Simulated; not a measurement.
# Decaying states in the gap of Ba2CuS2Br

Wanted: the relaxed cell of Ba2CuS2Br, its band edges and its decay constants. It is built by putting S for O in the Ba2CuBrO2 structure of space group R-3m, with the volume rescaled by atomic radii. The parent structure comes from the Materials Project.

Program: an electronic-structure code. Level of theory: PBE DFT, plane waves, PAW files, in the first sound run; inputs show where later runs differ. Results are calculated unless marked as measured.

The structure was built from a prototype and need not be the compound's stable phase.

### 1. Starting point

The structure is trigonal, space group R-3m (No. 166). The conventional cell has a = 4.523 Å, b = 4.523 Å, c = 30.816 Å, α = 90.00°, β = 90.00°, γ = 120.00°. Nearest to Ba lie 3 S at 2.71 Å and 3 Br at 3.63 Å. Nearest to Cu lie 2 S at 1.89 Å. Nearest to Br lie 6 Ba at 3.63 Å. Nearest to S lie 1 Cu at 1.89 Å and 3 Ba at 2.71 Å. It derives from Ba2CuBrO2. S for O in the Ba2CuBrO2 structure of space group R-3m. Farther neighbours and most contacts between anions are not listed.

### 2. Relaxing the new crystal

The substituted atoms don't fit the parent's cell, so cell and atoms relax together. A small smearing keeps the run stable in case the gap closes on the way.

Contents of input.yaml:

```yaml
crystal:
  lattice:
    - [2.2614086625, 1.3056249001, 10.2720389553]
    - [-2.2614086625, 1.3056249001, 10.2720389553]
    - [0.0, -2.6112498001, 10.2720389553]
  atoms:
    - { symbol: Ba, position: [0.251548, 0.251548, 0.251548] }
    - { symbol: Ba, position: [0.748452, 0.748452, 0.748452] }
    - { symbol: Cu, position: [0.5, 0.5, 0.5] }
    - { symbol: Br, position: [0.0, 0.0, 0.0] }
    - { symbol: S, position: [0.561179, 0.561179, 0.561179] }
    - { symbol: S, position: [0.438821, 0.438821, 0.438821] }
kpoints:
  mp_grid: { grid: [6, 6, 6] }
scf:
  occupations: { method: gaussian, width: 0.03 }
hamiltonian:
  xc: pbe
output:
  forces: true
  stress: true
relax:
  f_tol: 0.02
  max_steps: 60
  cell: {}
```

On the command line:

```bash
$ dft run input.yaml --threads 2 --pin off --max-ram 4096MiB --backend cpu --events-out ev --progress --plain --runs-dir out
```

Numbers of over 12 decimals in the logs are rounded to 6 here.

What it wrote:

```text
basis.fft_grid_basis auto: the FFT boxes are laid along the combinations [[1, 0, -1], [0, 1, -1], [0, 0, 1]] of the cell's own vectors, 4.523, 4.523 and 10.599 Å long. The dense box has 32×32×72 points. Along the cell's own vectors, as sized, it would have 72×72×72, 5.06 times as many. Of the 12 symmetry operations that the crystal satisfies within crystal.symmetry.tolerance (time reversal apart; of a slab, those tha [...]
Engine: dft, aarch64-unknown-linux-gnu
Pseudopotentials: kind: paw
Pseudopotential: Ba, paw, valence charge 10, recommended cutoff 420 eV (normal), Ba.paw
Pseudopotential: Cu, paw, valence charge 19, recommended cutoff 420 eV (normal), Cu.paw
Pseudopotential: Br, paw, valence charge 7, recommended cutoff 420 eV (normal), Br.paw
Pseudopotential: S, paw, valence charge 6, recommended cutoff 420 eV (normal), S.paw
Functional definition: PBE
  parameter kappa = 0.804
  parameter beta = 0.066725
  exchange = pbe_x(kappa = kappa, mu = beta*pi^2/3)
  correlation = pbe_c(beta = beta)
Crystal: 6 atoms, lattice volume = 181.972 Å³
Basis set: ecut = 420 eV, 3569 PW (Γ), FFT grids on a1−a3, a2−a3, a3, exchange–correlation on 64×64×144 points (8 copies of the dense FFT grid, shifted against one another)
Bands: 35, of which v1, the nominal top of the filled ones, is band 29 counted from 1 (28 counted from 0)
Symmetry: 12 space group operations
Space group: R-3m (ITA 166), of the structure as read, at distance tolerance 5.7e-5 Å
k-points: 32 of 216
Non-local potential: Ba, projectors of the file, l = 0: 3, l = 1: 2, l = 2: 2, l = 3: 2
Non-local potential: Cu, projectors of the file, l = 0: 3, l = 1: 2, l = 2: 3, l = 3: 1
Non-local potential: Br, projectors of the file, l = 0: 2, l = 1: 2, l = 2: 2
Non-local potential: S, projectors of the file, l = 0: 2, l = 1: 2, l = 2: 2
PAW form: soft (Blöchl's): semilocal exchange-correlation on the pseudo side does not see the compensation charge
PAW one-centre angular grid: Ba, 194 points (default); XC on 64 Gauss nodes
PAW one-centre angular grid: Cu, 590 points (default); XC on 64 Gauss nodes
PAW one-centre angular grid: Br, 110 points (default); XC on 64 Gauss nodes
PAW one-centre angular grid: S, 110 points (default); XC on 64 Gauss nodes
Initial density: superposition of atomic densities (neutral atoms: chi_scale 0, normalization atom), corrected by the library's trained network
Initial wavefunctions: pseudopotential atomic-orbital guess
Functional: x = pbe(κ = 0.804, μ = 0.219515), c = pbe(β = 0.066725)
SCF iter   1: F=—  HF=-23118.395241 eV  |F-HF|=—  |Δ(HF+E_count)|=         —  Δρ=2.17e-3  dr2=1.29e-2  ethr=1.77e-3  ⟨swp⟩=9.5  Hψ=6299  notcnv=0  defer=3
preconditioner: auto → Resta (q_TF=auto, 2.255 Å⁻¹)  ε∞=4.4  [insulator: Δε(μ)=2.452 eV  Ē_g=10.125 eV  σ=0.030 eV  W_gap=1.00  n_scr=36 (ndim 8)  ℏωp=18.7 eV  f_vac=0.066  D(μ)=0.00/eV (n_scr^D=0)  ε∞_Penn≈4.4]
SCF iter   2: F=—  HF=-23118.390571 eV  |F-HF|=—  |Δ(HF+E_count)|=   4.67e-3  Δρ=1.19e-3  dr2=3.90e-3  ethr=2.22e-5  ⟨swp⟩=2.4  Hψ=2385  notcnv=0  defer=50
SCF iter   3: F=—  HF=-23118.391490 eV  |F-HF|=—  |Δ(HF+E_count)|=   9.19e-4  Δρ=2.38e-3  dr2=6.77e-3  ethr=6.72e-6  ⟨swp⟩=2.0  Hψ=2131  notcnv=0  defer=50  recentre
SCF iter   4: F=—  HF=-23118.389988 eV  |F-HF|=—  |Δ(HF+E_count)|=   1.50e-3  Δρ=2.01e-4  dr2=1.42e-4  ethr=6.72e-6  ⟨swp⟩=2.0  Hψ=2102  notcnv=0  defer=50
SCF iter   5: F=—  HF=-23118.389968 eV  |F-HF|=—  |Δ(HF+E_count)|=   2.04e-5  Δρ=9.74e-5  dr2=2.81e-5  ethr=2.46e-7  ⟨swp⟩=2.0  Hψ=1945  notcnv=0  defer=50
SCF iter   6: F=—  HF=-23118.390064 eV  |F-HF|=—  |Δ(HF+E_count)|=   9.61e-5  Δρ=3.64e-5  dr2=3.31e-6  ethr=4.85e-8  ⟨swp⟩=2.0  Hψ=1706  notcnv=0  defer=50
SCF iter   7: F=—  HF=-23118.390066 eV  |F-HF|=—  |Δ(HF+E_count)|=   2.07e-6  Δρ=1.26e-5  dr2=3.04e-7  ethr=5.71e-9  ⟨swp⟩=2.1  Hψ=1666  notcnv=0  defer=50
SCF iter   8: F=-23118.390066 eV  HF=-23118.390066 eV  |F-HF|=4.78e-9  |Δ(HF+E_count)|=   2.53e-7  Δρ=4.36e-6  dr2=2.72e-8  ethr=1.72e-10  ⟨swp⟩=5.4  Hψ=4977  notcnv=0
SCF 1 converged in 8 iterations: F = -23118.390066 eV  dr2 = 2.72e-8
  greatest PAW one-centre occupation: 1.000 electrons in one spin orbital (limit 2), on the Cu atom at site 2 (counted from 0), in its partial waves of l = 0
relax step   1: F+E_penalty+E_count = -23118.39006640 eV  Δ(F+E_penalty+E_count) = +0.000e0 eV  max|allowed force component| = 3.523e0 eV/Å  Δτ_max = 0.0000 Å  P = +15.191 GPa  Ω = 181.972 Å³  (8 SCF iters, dr2 threshold 1.00e-7 eV, accepted)
Crystal: 6 atoms, lattice volume = 202.089 Å³
Basis set: ecut = 420 eV, 3971 PW (Γ), FFT grids on a1−a3, a2−a3, a3, exchange–correlation on 64×64×144 points (8 copies of the dense FFT grid, shifted against one another)
Initial density: handed on by an earlier stage of this run
Initial wavefunctions: those handed on with the density
iter 1 solved again at ethr=1.68e-3 eV; its pass at ethr=3.10e-3 eV (dr2=9.74e-1 eV) is discarded
SCF iter   1: F=—  HF=-23120.698496 eV  |F-HF|=—  |Δ(HF+E_count)|=         —  Δρ=1.99e-2  dr2=9.77e-1  ethr=1.68e-3  ⟨swp⟩=1.9  Hψ=7651  notcnv=0
preconditioner: auto → Resta (q_TF=auto, 2.216 Å⁻¹)  ε∞=4.2  [insulator: Δε(μ)=2.358 eV  Ē_g=9.967 eV  σ=0.030 eV  W_gap=1.00  n_scr=42 (ndim 8)  ℏωp=17.7 eV  f_vac=0.123  D(μ)=0.00/eV (n_scr^D=0)  ε∞_Penn≈4.2]
SCF iter   2: F=—  HF=-23120.573540 eV  |F-HF|=—  |Δ(HF+E_count)|=   1.25e-1  Δρ=1.75e-2  dr2=4.48e-1  ethr=1.68e-3  ⟨swp⟩=3.3  Hψ=2450  notcnv=0
SCF iter   3: F=—  HF=-23120.490809 eV  |F-HF|=—  |Δ(HF+E_count)|=   8.27e-2  Δρ=7.82e-3  dr2=1.39e-1  ethr=7.72e-4  ⟨swp⟩=3.0  Hψ=2796  notcnv=0  defer=43
SCF iter   4: F=—  HF=-23120.467790 eV  |F-HF|=—  |Δ(HF+E_count)|=   2.30e-2  Δρ=2.10e-3  dr2=1.86e-2  ethr=2.39e-4  ⟨swp⟩=3.0  Hψ=2376  notcnv=0  defer=44
SCF iter   5: F=—  HF=-23120.468016 eV  |F-HF|=—  |Δ(HF+E_count)|=   2.26e-4  Δρ=4.92e-4  dr2=1.13e-3  ethr=3.20e-5  ⟨swp⟩=3.1  Hψ=2165  notcnv=0  defer=44
SCF iter   6: F=—  HF=-23120.468438 eV  |F-HF|=—  |Δ(HF+E_count)|=   4.22e-4  Δρ=2.59e-4  dr2=1.45e-4  ethr=1.95e-6  ⟨swp⟩=2.0  Hψ=2023  notcnv=0  defer=44
SCF iter   7: F=—  HF=-23120.468580 eV  |F-HF|=—  |Δ(HF+E_count)|=   1.42e-4  Δρ=1.42e-4  dr2=2.61e-5  ethr=2.50e-7  ⟨swp⟩=2.0  Hψ=1785  notcnv=0  defer=44
SCF iter   8: F=—  HF=-23120.468593 eV  |F-HF|=—  |Δ(HF+E_count)|=   1.31e-5  Δρ=3.32e-5  dr2=2.22e-6  ethr=4.50e-8  ⟨swp⟩=2.0  Hψ=2000  notcnv=0  defer=44
SCF iter   9: F=-23120.468595 eV  HF=-23120.468595 eV  |F-HF|=2.34e-8  |Δ(HF+E_count)|=   1.87e-6  Δρ=1.33e-5  dr2=2.64e-7  ethr=1.03e-9  ⟨swp⟩=6.0  Hψ=5037  notcnv=0
SCF 2 converged in 9 iterations: F = -23120.468595 eV  dr2 = 2.64e-7
[...]
SCF iter   5: F=—  HF=-23121.006638 eV  |F-HF|=—  |Δ(HF+E_count)|=   1.51e-4  Δρ=3.51e-4  dr2=5.41e-4  ethr=1.52e-5  ⟨swp⟩=3.2  Hψ=2232  notcnv=0  defer=46
SCF iter   6: F=—  HF=-23121.007061 eV  |F-HF|=—  |Δ(HF+E_count)|=   4.23e-4  Δρ=1.75e-4  dr2=7.86e-5  ethr=9.33e-7  ⟨swp⟩=2.0  Hψ=2015  notcnv=0  defer=46
SCF iter   7: F=—  HF=-23121.007132 eV  |F-HF|=—  |Δ(HF+E_count)|=   7.04e-5  Δρ=5.96e-5  dr2=6.20e-6  ethr=1.35e-7  ⟨swp⟩=2.1  Hψ=2060  notcnv=0  defer=45
SCF iter   8: F=—  HF=-23121.007138 eV  |F-HF|=—  |Δ(HF+E_count)|=   6.49e-6  Δρ=2.37e-5  dr2=1.29e-6  ethr=1.07e-8  ⟨swp⟩=2.6  Hψ=2034  notcnv=0  defer=45
SCF iter   9: F=-23121.007139 eV  HF=-23121.007139 eV  |F-HF|=4.33e-8  |Δ(HF+E_count)|=   8.59e-7  Δρ=5.96e-6  dr2=6.74e-8  ethr=1.03e-9  ⟨swp⟩=5.7  Hψ=4993  notcnv=0
SCF 3 converged in 9 iterations: F = -23121.007139 eV  dr2 = 6.74e-8
relax step   3: F+E_penalty+E_count = -23121.00713925 eV  Δ(F+E_penalty+E_count) = -5.385e-1 eV  max|allowed force component| = 6.176e-1 eV/Å  Δτ_max = 0.1475 Å  P = +1.517 GPa  Ω = 217.235 Å³  energy of the carried Pulay correction = -2.343e-3 eV  (9 SCF iters, dr2 threshold 6.00e-7 eV, accepted)
[...]
relax step   4: F+E_penalty+E_count = -23121.07697022 eV  Δ(F+E_penalty+E_count) = -6.983e-2 eV  max|allowed force component| = 1.868e-1 eV/Å  Δτ_max = 0.0467 Å  P = +0.315 GPa  Ω = 223.733 Å³  energy of the carried Pulay correction = -2.731e-3 eV  (8 SCF iters, dr2 threshold 6.00e-7 eV, accepted)
[...]
relax step   5: F+E_penalty+E_count = -23121.08991803 eV  Δ(F+E_penalty+E_count) = -1.295e-2 eV  max|allowed force component| = 4.913e-2 eV/Å  Δτ_max = 0.0483 Å  P = -0.039 GPa  Ω = 225.342 Å³  energy of the carried Pulay correction = -2.825e-3 eV  (7 SCF iters, dr2 threshold 6.00e-7 eV, accepted)
[...]
relax step   6: F+E_penalty+E_count = -23121.09153321 eV  Δ(F+E_penalty+E_count) = -1.615e-3 eV  max|allowed force component| = 5.775e-3 eV/Å  Δτ_max = 0.0182 Å  P = -0.034 GPa  Ω = 224.518 Å³  energy of the carried Pulay correction = -2.777e-3 eV  (6 SCF iters, dr2 threshold 1.51e-7 eV, accepted)
[...]
relax step   7: F+E_penalty+E_count = -23121.09166410 eV  Δ(F+E_penalty+E_count) = -1.309e-4 eV  max|allowed force component| = 1.188e-3 eV/Å  Δτ_max = 0.0042 Å  P = -0.006 GPa  Ω = 224.093 Å³  energy of the carried Pulay correction = -2.752e-3 eV  (9 SCF iters, accepted)
[...]
relax step   8: F+E_penalty+E_count = -23121.10122004 eV  Δ(F+E_penalty+E_count) = -9.556e-3 eV  max|allowed force component| = 3.502e-3 eV/Å  Δτ_max = 0.0000 Å  P = +0.091 GPa  Ω = 224.093 Å³  stress off target by 1.30e-1 GPa  SCF on the basis re-selected at this cell (its energy is not comparable with the rows above)  (10 SCF iters)
[...]
relax step   9: F+E_penalty+E_count = -23121.10163625 eV  Δ(F+E_penalty+E_count) = -4.162e-4 eV  max|allowed force component| = 8.003e-3 eV/Å  Δτ_max = 0.0047 Å  P = -0.035 GPa  Ω = 225.079 Å³  energy of the carried Pulay correction = -3.907e-5 eV  (7 SCF iters, dr2 threshold 4.20e-8 eV, accepted)
iter 1 solved again at ethr=4.23e-7 eV; its pass at ethr=3.10e-3 eV (dr2=2.45e-4 eV) is discarded
SCF iter   1: F=—  HF=-23121.100888 eV  |F-HF|=—  |Δ(HF+E_count)|=         —  Δρ=5.80e-5  dr2=2.35e-7  ethr=4.23e-7  ⟨swp⟩=3.8  Hψ=9441  notcnv=0
eigensolver tolerance schedule: the retry pair's looser diagonalisation over-reported the residual by 1040.68 of it (diagonalisation noise at 0.17 of the residual, at the tolerance the schedule requests for it); recorded, not acted on — ethr = c·dr2/N_el stays at c = 1.0e-1
preconditioner: auto → Resta (q_TF=auto, 2.176 Å⁻¹)  ε∞=4.1  [insulator: Δε(μ)=2.168 eV  Ē_g=9.607 eV  σ=0.030 eV  W_gap=1.00  n_scr=42 (ndim 8)  ℏωp=16.8 eV  f_vac=0.143  D(μ)=0.00/eV (n_scr^D=0)  ε∞_Penn≈4.1]
SCF iter   2: F=—  HF=-23121.101488 eV  |F-HF|=—  |Δ(HF+E_count)|=   6.00e-4  Δρ=3.02e-5  dr2=1.18e-7  ethr=4.06e-10  ⟨swp⟩=3.0  Hψ=2901  notcnv=0
SCF iter   3: F=—  HF=-23121.101626 eV  |F-HF|=—  |Δ(HF+E_count)|=   1.38e-4  Δρ=1.71e-5  dr2=1.10e-7  ethr=2.03e-10  ⟨swp⟩=2.1  Hψ=2052  notcnv=0
SCF iter   4: F=—  HF=-23121.101669 eV  |F-HF|=—  |Δ(HF+E_count)|=   4.35e-5  Δρ=4.97e-6  dr2=3.33e-9  ethr=1.89e-10  ⟨swp⟩=2.0  Hψ=1568  notcnv=0
SCF iter   5: F=—  HF=-23121.101674 eV  |F-HF|=—  |Δ(HF+E_count)|=   5.23e-6  Δρ=4.89e-7  dr2=7.62e-10  ethr=5.74e-12  ⟨swp⟩=2.0  Hψ=2029  notcnv=0
SCF iter   6: F=—  HF=-23121.101674 eV  |F-HF|=—  |Δ(HF+E_count)|=   1.91e-8  Δρ=1.31e-7  dr2=8.31e-11  ethr=1.31e-12  ⟨swp⟩=2.0  Hψ=1768  notcnv=0
SCF iter   7: F=-23121.101674 eV  HF=-23121.101674 eV  |F-HF|=7.28e-12  |Δ(HF+E_count)|=  2.04e-10  Δρ=6.47e-8  dr2=7.42e-12  ethr=1.00e-12  ⟨swp⟩=4.5  Hψ=4148  notcnv=0
SCF 10 converged in 7 iterations: F = -23121.101674 eV  dr2 = 7.42e-12
relax step  10: F+E_penalty+E_count = -23121.10167443 eV  Δ(F+E_penalty+E_count) = -3.818e-5 eV  max|allowed force component| = 8.014e-3 eV/Å  Δτ_max = 0.0000 Å  P = -0.036 GPa  Ω = 225.079 Å³  stress off target by 4.35e-2 GPa  SCF on the basis re-selected at this cell (its energy is not comparable with the rows above)  (7 SCF iters)
basis re-selected at this cell: Δ(F+E_penalty+E_count) = -3.818e-5 eV, ΔP = -0.001 GPa vs the last step (what re-selecting the basis moved, of the pressure what is left beyond the Pulay correction that the steps carried, after the strain that the cell walked since its last selection, with what the two solves' SCF thresholds leave and, on support functions, any second-order correction that the steps lacked; it is no m [...]
SCF converged after 7 iterations
Free energy (F): -23121.101674 eV
Harris-Foulkes:  -23121.101674 eV  (|F-HF|=7.28e-12)
Internal energy: -23121.101674 eV  (E = F + TS)
E sigma→0 (E₀):  -23121.101674 eV
Fermi energy:    5.284404 eV
--- Per-component energies (eV) ---
  E_band       = -766.233408
  E_kinetic    = 985.340027
  E_local      = -8552.362844  (includes V_loc(G=0)·N_el)
  E_nonlocal   = 636.258673
  E_hartree    = 3692.344610
  E_xc         = -884.940686
  E_vxc        = -665.510012  (∫ρ·V_xc dr)
  E_paw        = -15567.050288  (= ΣΔE_a)
  E_vpaw       = -554.648630  (= ΣTr[D̂ρ^β])
  E_aug_tail   = 0.000297  (compensation charges beyond the density's cutoff)
  E_ewald      = -3430.691463
  E_smearing   = -0.000000  (= −TS)
  E_closure    = -0.000000  (closes the sum)
  Σ components = -23121.101674   (vs F -23121.101674, Δ=0.00e0)
--- Forces (eV/Å), atoms counted from 1 ---
  atom   1  Ba     0.00000000    -0.00000000    -0.00697619
  atom   2  Ba     0.00000000     0.00000000     0.00697619
  atom   3  Cu     0.00000000    -0.00000000    -0.00000000
  atom   4  Br     0.00000000     0.00000000     0.00000000
  atom   5  S      0.00000000     0.00000000     0.00801370
  atom   6  S      0.00000000    -0.00000000    -0.00801370
  max |Σ_I F_I| component: 3.47e-18 eV/Å
--- Stress (GPa, compression-positive) ---
       -0.043494       0.000000       0.000000
        0.000000      -0.043494       0.000000
        0.000000       0.000000      -0.020943
  P = ⅓ Tr σ = -0.0360 GPa (-0.360 kbar)
--- Relaxed structure (8 steps of the walk, 8 accepted, 2 SCFs on fresh bases) ---
  F+E_penalty+E_count = -23121.10167443 eV   max|allowed force component| = 8.014e-3 eV/Å   (the final SCF, on the basis selected at the relaxed cell)
  cell:  # Å, volume = 225.0789 Å³
    - [2.495336, 1.440683, 10.434847]
    - [-2.495336, 1.440683, 10.434847]
    - [0, -2.881366, 10.434847]
  atoms:
    - { symbol: Ba, position: [0.262974, 0.262974, 0.262974] }
    - { symbol: Ba, position: [0.737026, 0.737026, 0.737026] }
    - { symbol: Cu, position: [0.500000, 0.500000, 0.500000] }
    - { symbol: Br, position: [4.175044453560978e-19, 4.1750444535609757e-19, 4.175044453595103e-19] }
    - { symbol: S, position: [0.567967, 0.567967, 0.567967] }
    - { symbol: S, position: [0.432033, 0.432033, 0.432033] }
```

The job ended after 56 s (2 threads of Arm Neoverse V2, shared host; peak memory 0.62 GiB).

Relaxation path:

```csv
step,energy less that of the first step (eV),largest force component (eV/Å),pressure (GPa),volume (Å³)
1,0.0000,3.5234,15.19,181.97
2,-2.0785,1.4301,5.89,202.09
3,-2.6171,0.6176,1.52,217.24
4,-2.6869,0.1868,0.32,223.73
5,-2.6999,0.0491,-0.04,225.34
6,-2.7015,0.0058,-0.03,224.52
7,-2.7016,0.0012,-0.01,224.09
8*,-2.7112,0.0035,0.09,224.09
9,-2.7116,0.0080,-0.04,225.08
10*,-2.7116,0.0080,-0.04,225.08
```

Relaxation steps marked * repeat the geometry before them on a plane-wave basis chosen anew for their cell, so energy and pressure can jump there.

Forces are held to the 12 operations that the run works with; a distortion that breaks them can't arise in this run.

```
conventional cell, symmetrised  before   after   change
                         a (Å)   4.523   4.991  +10.3 %
                         b (Å)   4.523   4.991  +10.3 %
                         c (Å)  30.816  31.305   +1.6 %
              volume (Å³/atom)   30.33   37.51  +23.7 %
```

The atoms that moved most (Å, as changes of fractional coordinates times the final cell):

| atom | dx | dy | dz | length |
| --- | --- | --- | --- | --- |
| Ba1 | 0.000 | 0.000 | 0.358 | 0.358 |
| Ba2 | 0.000 | 0.000 | -0.358 | 0.358 |
| S6 | 0.000 | 0.000 | -0.213 | 0.213 |
| S5 | 0.000 | 0.000 | 0.213 | 0.213 |

Final coordinates:

```xyz
6
Lattice="2.4953 1.4407 10.4348 -2.4953 1.4407 10.4348 0.0000 -2.8814 10.4348" Properties=species:S:1:pos:R:3 pbc="T T T"
Ba    0.0000    0.0000    8.2323
Ba    0.0000    0.0000   23.0723
Cu    0.0000    0.0000   15.6523
Br    0.0000    0.0000    0.0000
S     0.0000    0.0000   17.7800
S     0.0000    0.0000   13.5246
```

Numbers from this step:

* free energy: -23121.1017 eV
* Fermi energy: 5.284 eV
* pressure: -0.03598 GPa

The largest force component on a free atom ends at 0.0080 eV/Å.

### 3. The bulk crystal and its band edges

The energy window and the wavevectors of the next steps follow from the band edges, so these are searched first, off the mesh as well.

Contents of input.yaml:

```yaml
crystal:
  lattice:
    - [2.495335962, 1.4406828894, 10.4348474205]
    - [-2.495335962, 1.4406828894, 10.4348474205]
    - [0.0, -2.8813657787, 10.4348474205]
  atoms:
    - { symbol: Ba, position: [0.2629743615, 0.2629743615, 0.2629743615] }
    - { symbol: Ba, position: [0.7370256385, 0.7370256385, 0.7370256385] }
    - { symbol: Cu, position: [0.5, 0.5, 0.5] }
    - { symbol: Br, position: [0.0, 0.0, 0.0] }
    - { symbol: S, position: [0.5679673023, 0.5679673023, 0.5679673023] }
    - { symbol: S, position: [0.4320326977, 0.4320326977, 0.4320326977] }
kpoints:
  mp_grid: { grid: [6, 6, 6] }
  band_path: { path: [VBM, CBM], npoints: 30 }
scf:
  occupations: { method: fixed }
hamiltonian:
  xc: pbe
output:
  eigenvalues: true
  write_potential: true
  write_density: true
  volumetric_format: npy
```

What it wrote:

```text
[...]
Crystal: 6 atoms, lattice volume = 225.079 Å³
Basis set: ecut = 420 eV, 4379 PW (Γ), FFT grids on a1−a2, a2, −a2+a3
Bands: 35, of which v1, the nominal top of the filled ones, is band 29 counted from 1 (28 counted from 0)
Symmetry: 12 space group operations
[...]
k-points: 32 of 216
[...]
SCF iter   1: F=—  HF=-23121.102269 eV  |F-HF|=—  |Δ(HF+E_count)|=         —  Δρ=1.03e-3  dr2=9.80e-3  ethr=1.77e-3  ⟨swp⟩=5.4  Hψ=4555  notcnv=0  defer=113
[...]
SCF iter   8: F=-23121.101893 eV  HF=-23121.101893 eV  |F-HF|=1.72e-8  |Δ(HF+E_count)|=   3.71e-7  Δρ=4.66e-6  dr2=4.74e-8  ethr=1.72e-10  ⟨swp⟩=14.4  Hψ=6329  notcnv=0
SCF 1 converged in 8 iterations: F = -23121.101893 eV  dr2 = 4.74e-8
[...]
NSCF: frozen V_eff on 32 k-points
[...]
SCF converged after 8 iterations
Free energy (F): -23121.101893 eV
[...]
Internal energy: -23121.101893 eV  (E = F + TS)
E sigma→0 (E₀):  -23121.101893 eV
Fermi energy:    4.200407 eV
[...]
--- Band table (eV; the first three rows and the last of 32) ---
  k-point 0: bands = [... 25 lower, 3.4089, 3.4089, 3.8920, 3.8920, 6.3681, 7.7822, 7.8727, 7.8727, ... 2 higher]
  k-point 1: bands = [... 25 lower, 3.4084, 3.4194, 3.9486, 3.9600, 6.6754, 7.7914, 7.8929, 8.1012, ... 2 higher]
  k-point 2: bands = [... 25 lower, 3.4398, 3.4796, 4.0063, 4.1136, 7.0323, 7.4384, 8.1246, 8.1796, ... 2 higher]
  k-point 31: bands = [... 25 lower, 3.4090, 3.4090, 3.9717, 3.9717, 6.7088, 7.7188, 7.8017, 7.8017, ... 2 higher]
```

The job ended after 21 s (2 threads; peak memory 0.57 GiB; 42 s of CPU time).

Numbers from this step:

```
free energy         : -23121.1019 eV
Fermi energy        : 4.200 eV
gap on the k-mesh   : 2.168 eV
gap on path         : 2.168 eV, by band count; negative where bands overlap
direct gap on path  : 2.476 eV
edge places on path : 0, 0.7338 1/A along the path
```

Electronic bands along the path, in eV, zero at the Fermi level (highest filled level under fixed occupations); v1 is the highest filled band, c1 the lowest empty one:

```csv
point,v4,v3,v2,v1,c1,c2,c3,c4
VBM,-0.75,-0.63,-0.15,0.00,2.87,3.28,3.87,3.92
halfway,-0.78,-0.77,-0.22,-0.17,2.69,3.42,3.81,4.07
CBM,-0.79,-0.79,-0.31,-0.31,2.17,3.58,3.67,3.67
```

The searched edges give 2.17 eV, as on the mesh.

[end of part 1 of 2]

[Logs are printed without paths, hosts, clocks, repeated set-up lines and the standing remarks that a program may print on its own settings, such as how far it seeks lower states.]

[Hosts, paths, dates, database ids (printed as entryN), source tags and the programs' standing remarks are cut or masked in the printed files.]
